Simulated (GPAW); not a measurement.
Records of electronic-structure calculations.

**STM contrast on Sc2CO2 MXene monolayer**

The cell holds 5 atoms: 2 O, 2 Sc and 1 C. Cell: a = 3.196 Å, b = 3.196 Å, c = 22.950 Å, α = 90.0°, β = 90.0°, γ = 120.0°. Vacuum lies along c.

```xyz
5
Lattice="3.1961 0.0000 0.0000 -1.5980 2.7679 0.0000 0.0000 0.0000 22.9501" Properties=species:S:1:pos:R:3
O     0.0000    1.8453    9.0000
Sc    1.5980    0.9226    9.7634
C     0.0000    0.0000   11.4751
Sc    0.0000    1.8453   13.1867
O     1.5980    0.9226   13.9501
```

```
method                    : GPAW, PAW setups; slab in vacuum (and 1 further level or step)
program                   : GPAW 26.7.0
settings of one run       : mode pw, cutoff 500 eV, PBE, k mesh (12, 12), fermi-dirac smearing, smearing width 0.05 eV, nbands 160, dipole on, probe 6.8 Å, height 4 Å, vac 9 Å, STM (-1.5, 2) V
cost                      : 3 runs, 46 min in all on 1 thread of Intel Xeon Platinum 8259CL at 2.50GHz (Skylake/Cascade Lake), shared host (the runs of this entry)
notes                     : The images are of Tersoff-Hamann type: an s-wave tip, no tip-sample forces, heights closer than in a microscope. The layer’s cell and atoms come from the relaxation; spin-orbit coupling and temperature are left out.
work function, both faces : 6.58 eV
dipole along the normal   : 2.1e-4 e Å
corrugation at -1.5 V     : 0.266 Å as printed, 0.071 Å or less without short-wave noise
corrugation at 2 V        : 0.165 Å as printed, 0.059 Å or less without short-wave noise
```

At -1.5 V and 2 V GPAW's map carries short-wave noise, which can't be real at this height: without waves under 1.5 Å it spans 0.071 Å against 0.27 Å printed and 0.059 Å against 0.16 Å printed. The reading below uses the filtered value, which may still be too high. The corrugation at constant current is largest at -1.5 V, where the tip height varies by 0.071 Å over the cell. Negative sample bias images filled states, positive bias empty ones.

[Logs are printed without paths, hosts, clocks, repeated set-up lines and the standing remarks that a program may print on its own settings, such as how far it seeks lower states.]

[Hosts, paths, dates, database ids (printed as entryN), source tags and the programs' standing remarks are cut or masked in the printed files.]
